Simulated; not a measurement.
# CdF2 (fluorite (111) film, 1 layers): the gap up the ladder of methods

Wanted: a ladder of band gaps for CdF2 (fluorite (111) film, 1 layers), from density functionals to G0W0.

Main program and level: unnamed code; density functionals, hybrids and G0W0, plane waves, PAW.

Most raw output is cut from this account.

### 1. Set-up

The cell holds 3 atoms: 2 F and 1 Cd. Cell: a = 3.810 Å, b = 3.810 Å, c = 26.100 Å, α = 90.0°, β = 90.0°, γ = 120.0°. It derives from CdF2. Vacuum lies along c.

Structure file:

```cif
data_structure
_symmetry_space_group_name_H-M 'P 1'
_symmetry_Int_Tables_number 1
_cell_length_a 3.8099
_cell_length_b 3.8099
_cell_length_c 26.1000
_cell_angle_alpha 90.000
_cell_angle_beta 90.000
_cell_angle_gamma 120.000
_cell_volume 328.09
loop_
_atom_site_label
_atom_site_type_symbol
_atom_site_fract_x
_atom_site_fract_y
_atom_site_fract_z
_atom_site_occupancy
F1 F 0.66667 0.33333 0.47227 1
Cd2 Cd 0.00000 0.00000 0.50000 1
F3 F 0.33333 0.66667 0.52773 1
```

The structure was relaxed with LDA (ions only). The runs that relaxed it are not among those shown. The default PAW set here is soft_2. Its files were made with PBE. The Coulomb interaction is cut off across the vacuum.

### 2. LDA on the 6×6×1 mesh

Levels along a band path and on the mesh show where this functional puts the band edges.

This step: DFT, LDA, plane waves, PAW.

Contents of input.yaml:

```yaml
crystal:
  lattice:
    - [3.809891337, 0.0, 0.0]
    - [-1.9049456685, 3.2994626835, 0.0]
    - [0.0, 0.0, 26.1]
  atoms:
    - { symbol: F, position: [0.6666666667, 0.3333333333, 0.4722661405] }
    - { symbol: Cd, position: [0.0, 0.0, 0.5] }
    - { symbol: F, position: [0.3333333333, 0.6666666667, 0.5277338595] }
  periodic: [true, true, false]
kpoints:
  mp_grid: { grid: [6, 6, 1] }
  band_path:
    path:
      - [0, 0, 0]
      - [0.5, 0, 0]
      - [0.3333333333333, 0.3333333333333, 0]
      - [0, 0, 0]
    npoints: 10
hamiltonian:
  xc: lda
scf:
  occupations: { method: fermi_dirac, width: 0.02 }
  n_extra_bands: 5
output:
  eigenvalues: true
  forces: true
  stress: true
  write_density: true
  write_potential: true
  elf: true
  volumetric_format: npy
```

Launch:

```
> dft run input.yaml --threads 8 --pin off --max-ram 17510MiB --backend cpu --events-out ev --progress --plain --runs-dir out
```

Run time: 1.4 s. Hardware: 8 threads of Arm Neoverse V1, shared host; peak memory 0.58 GiB; 8.9 s of CPU time.

Numbers from this step:

```
filled bands                    : 17
gap                             : 3.245 eV
valence top at                  : M
conduction bottom at            : Γ
least direct gap                : 3.557 eV
cell height                     : 26.10 Å
thickness between outer atoms   : 1.448 Å
ionisation potential (top face) : 8.248 eV
electron affinity (top face)    : 5.003 eV
```

Over mesh and path the gap is 3.245 eV, from k = (0.500, 0.000, 0.000) to k = Γ. The least direct gap found is 3.557 eV, at k = Γ. The program's warnings for this run: xc potential rough in thin density.

### 3. LDA+SOC on the 6×6×1 mesh

This run has two-component orbitals with spin-orbit coupling.

This step: DFT, LDA with spin-orbit coupling, plane waves, PAW.

input.yaml, the sections that differ from step 2:

```yaml
kpoints:
  mp_grid: { grid: [6, 6, 1] }
  band_path:
    path: [[0.0, 0.0, 0.0], [0.5, 0.0, 0.0], [0.3333333333, 0.3333333333, 0.0]]
    npoints: 1
scf:
  occupations: { method: fixed }
  n_extra_bands: 10
magnetization:
  noncollinear: true
  spin_orbit: true
output:
  eigenvalues: true
  forces: true
  stress: true
# crystal, hamiltonian: as in step 2
```

The job ended after 4.9 s (8 threads; peak memory 1.4 GiB; 34 s of CPU time).

Numbers from this step:

```yaml
gap: 3.241 eV
valence_top_at: M
conduction_bottom_at: Γ
least_direct_gap: 3.497 eV
cell_height: 26.10 Å
thickness_between_outer_atoms: 1.448 Å
ionisation_potential_top_face: 8.244 eV
electron_affinity_top_face: 5.003 eV
```

Over mesh and listed points the gap is 3.241 eV, from k = (0.500, 0.000, 0.000) to k = Γ. The least direct gap found is 3.497 eV, at k = Γ. LDA+SOC against LDA: 3.241 − 3.245 = −0.004 eV, with the same mesh, set of files (read in its fully relativistic form for the spin-orbit run) and cutoff, and both edges at the same k points. The spin-orbit run sees mesh and listed points alone, so its gap is an upper bound: the coupling can move an edge off these points, and the change over the zone, its sign included where it is small, is not known.

### 4. HSE06 on the 6×6×1 mesh

HSE06 mixes in a quarter of exact exchange at short range.

This step: DFT, HSE06, plane waves, PAW.

Changes to input.yaml since step 3:

```diff
@@ -16,12 +16,7 @@
 hamiltonian:
-  xc: lda
+  xc: hse06
 scf:
   occupations: { method: fixed }
-  n_extra_bands: 10
-magnetization:
-  noncollinear: true
-  spin_orbit: true
+  n_extra_bands: 5
 output:
   eigenvalues: true
-  forces: true
-  stress: true
```

Wall time 26 s (8 threads); peak memory 4.1 GiB; 3.1 min of CPU time.

This step gave:

```yaml
gap: 5.371 eV
valence_top_at: M
conduction_bottom_at: Γ
least_direct_gap: 5.755 eV
ionisation_potential_top_face: 9.152 eV
electron_affinity_top_face: 3.781 eV
exact_exchange_fraction: 0.25
```

Over mesh and listed points the gap is 5.371 eV, from k = (0.500, 0.000, 0.000) to k = Γ. The least direct gap found is 5.755 eV, at k = Γ. HSE06 against LDA: 5.371 − 3.245 = +2.126 eV, with the same mesh, files and cutoff, and both edges at the same k points.

### 5. G0W0@LDA, 6×6×1 mesh, 390 empty bands, screening to 65 eV

G0W0 replaces the xc potential by a self-energy built once from the orbitals of the start. Levels are corrected in the window of bands that the input names, at points of the mesh.

This step: G0W0 on LDA, plane waves, PAW.

Changes to input.yaml since step 4:

```diff
@@ -12,11 +12,12 @@
   mp_grid: { grid: [6, 6, 1] }
-  band_path:
-    path: [[0.0, 0.0, 0.0], [0.5, 0.0, 0.0], [0.3333333333, 0.3333333333, 0.0]]
-    npoints: 1
 hamiltonian:
-  xc: hse06
+  xc: lda
 scf:
   occupations: { method: fixed }
-  n_extra_bands: 5
-output:
-  eigenvalues: true
+  convergence: { dr2_threshold: 1.0e-10 }
+gw:
+  n_empty_bands: 390
+  ecut_chi: 65.0
+  qp_bands: [v2, c2]
+  qp_kpoints: band_edges
+  screening: { model: contour_deformation }
```

Wall time 63 s (8 threads); peak memory 3.4 GiB; 7.8 min of CPU time.

Numbers from this step:

| Property | Result |
| --- | --- |
| bands summed | 407 |
| plane waves in the screening matrix | 425 |
| G0W0 gap over the corrected points | 6.880 eV |
| k of the valence top | 0, -0.5, 0 |
| k of the conduction bottom | 0, 0, 0 |
| starting gap on the mesh | 3.245 eV |
| Z at the valence top | 0.7628 |
| Z at the conduction bottom | 0.8604 |
| least direct G0W0 gap over the corrected points | 7.289 eV |

Over all 7 irreducible mesh points the G0W0 gap is 6.880 eV, from k = (0.000, -0.500, 0.000) to k = Γ. The LDA gap of this run on the mesh is 3.245 eV. The two states that bound the G0W0 gap lie that far apart at the start, so the correction of the gap is 6.880 − 3.245 = +3.635 eV. The program marks 5 of the 28 corrected levels as in doubt (energies apart), neither edge state among them.

### 6. All levels together

Each gap is the least one over the points named; times are wall times on shared hosts, not benchmarks. A G0W0 time includes the run's own self-consistent start. Runs with listed points see these and the mesh alone, so an edge that moves elsewhere is missed. Rows marked * are further runs, not shown as steps, whose inputs differ from the G0W0 step on the same start in the columns given; solver thresholds can differ too. Rows marked ? have an edge level that the program doubts. Symmetry makes (0.500, 0.000, 0.000) and (0.000, -0.500, 0.000) one point.

```tsv
level	mesh	files, cutoff	bands summed, screening	points	gap (eV)	valence top	conduction bottom	least direct gap (eV)	time
LDA	6×6×1	soft_2 PAW, 420 eV	-	mesh and path	3.245	(0.500, 0.000, 0.000)	Γ	3.557	1.4 s
LDA+SOC	6×6×1	soft_2 PAW, 420 eV	-	mesh and listed points	3.241	(0.500, 0.000, 0.000)	Γ	3.497	4.9 s
HSE06	6×6×1	soft_2 PAW, 420 eV	-	mesh and listed points	5.371	(0.500, 0.000, 0.000)	Γ	5.755	26 s
G0W0@LDA*?	6×6×1	soft_2 PAW, 420 eV	177, 36 eV	all 7 irreducible mesh points	7.461	(0.000, -0.500, 0.000)	Γ	7.830	15 s
G0W0@LDA	6×6×1	soft_2 PAW, 420 eV	407, 65 eV	all 7 irreducible mesh points	6.880	(0.000, -0.500, 0.000)	Γ	7.289	63 s
```

### 7. Outcome

* LDA, over mesh and path: 3.245 eV
* LDA+SOC, over mesh and listed points: 3.241 eV
* HSE06, over mesh and listed points: 5.371 eV
* G0W0@LDA (407 bands, 6×6×1), over all 7 irreducible mesh points: 6.880 eV
* known limits: finite bands, screening cutoff and k mesh; no spin-orbit coupling in G0W0; d shells not analysed; screening cutoff under 40 eV in some runs

The rows run from 3.241 eV (LDA+SOC) to 7.461 eV (G0W0@LDA (177 bands, 6×6×1)). They differ in bands and screening cutoff of G0W0 and the points over which the gap was sought as well as in level, so only pairs that share these are like for like. LDA+SOC against LDA: 3.241 − 3.245 = −0.004 eV, with the same mesh, set of files (read in its fully relativistic form for the spin-orbit run) and cutoff, and both edges at the same k points. The spin-orbit run sees mesh and listed points alone, so its gap is an upper bound: the coupling can move an edge off these points, and the change over the zone, its sign included where it is small, is not known. HSE06 against LDA: 5.371 − 3.245 = +2.126 eV, with the same mesh, files and cutoff, and both edges at the same k points. G0W0@LDA (407 bands, 6×6×1) moves the gap of its own start on the mesh by 6.880 − 3.245 = +3.635 eV, between the same two levels. Both edges that LDA shows over mesh and path lie at k points where levels were corrected. Levels at other points were not corrected, so a lower G0W0 gap elsewhere in the zone is not ruled out. What spin-orbit coupling does to the G0W0 levels was not computed, so no sum with the G0W0 gap is formed. For G0W0@LDA: from 177 bands and 36 eV to 407 bands and 65 eV the gap moves by 6.880 − 7.461 = −0.581 eV; bands and screening cutoff rise together, so their parts are not told apart. Two runs can't test a law of convergence, so the limit is not known. For G0W0@LDA (407 bands, 6×6×1): the program marks 5 of the 28 corrected levels as in doubt (energies apart), neither edge state among them. The G0W0 runs are scalar-relativistic. One-shot GW is known to converge slowly in bands for compounds with shallow d shells. The cell holds Cd; the filling of the d shell and its place against the gap were not analysed here. No pair of G0W0 runs that differ in the mesh alone is shown (6×6×1 is a supercell whose nearest images lie 23 Å apart), so the error from the mesh is not known here. G0W0 is shown with one set of atomic data (soft_2 PAW), so the error from the files is not known here. A screening cutoff under 40 eV is crude: G0W0@LDA with 177 bands at 36 eV.

[Paths, hosts, dates, memory and timing lines, banners, echoed tables and standing remarks are left out of the program output.]

[Logs are printed without paths, hosts, clocks, repeated set-up lines and the standing remarks that a program may print on its own settings, such as how far it seeks lower states.]

[Runs of the session that timed out or met a known fault of the program may be left out.]

[Cells called generated may have been cut or substituted from an entry of the Crystallography Open Database or the Materials Project.]

[Hosts, paths, dates, database ids (printed as entryN), source tags and the programs' standing remarks are cut or masked in the printed files.]
